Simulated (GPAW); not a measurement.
Entries from a set of simulations; values are calculated unless marked as measured.

```
! title: CdBr2 (1T monolayer): one start, several treatments of the self-energy
! method: DFT, LDA, plane waves, PAW (and 3 further levels or steps)
! program: GPAW 26.7.0
! settings of one run: cutoff 450 eV, GPAW PAW setups 1.2.1 data release, 6×6×1 k-mesh, nbands 311
! cost: 4 runs, 6.1 min in all on 4 MPI ranks of Arm Neoverse V1, shared host (the runs of this entry)
! notes: The structure was relaxed with LDA. Limits: no spin-orbit coupling. Bands and cutoff are finite, so the gap is not at the basis limit. The miss can reach some tenths of an eV and take either sign; the mesh is an error of its own.
! one-shot HSE06: 4.607 eV
! G0W0, extrapolated in the cutoff: 5.745 eV
! one-shot PBE0: 5.370 eV
! known limits: not at the basis limit; no spin-orbit coupling
CELL_PARAMETERS angstrom
3.90006 0.00000 0.00000
-1.95003 3.37756 0.00000
0.00000 0.00000 14.10000
ATOMIC_POSITIONS crystal
Cd 0.00000 0.00000 0.50000
Br 0.33333 0.66667 0.61006
Br 0.66667 0.33333 0.38994
```

[Paths, hosts, dates, memory and timing lines, banners, echoed tables and standing remarks are left out of the program output.]

[Logs are printed without paths, hosts, clocks, repeated set-up lines and the standing remarks that a program may print on its own settings, such as how far it seeks lower states.]

[Runs of the session that timed out or met a known fault of the program may be left out.]

[Hosts, paths, dates, database ids (printed as entryN), source tags and the programs' standing remarks are cut or masked in the printed files.]
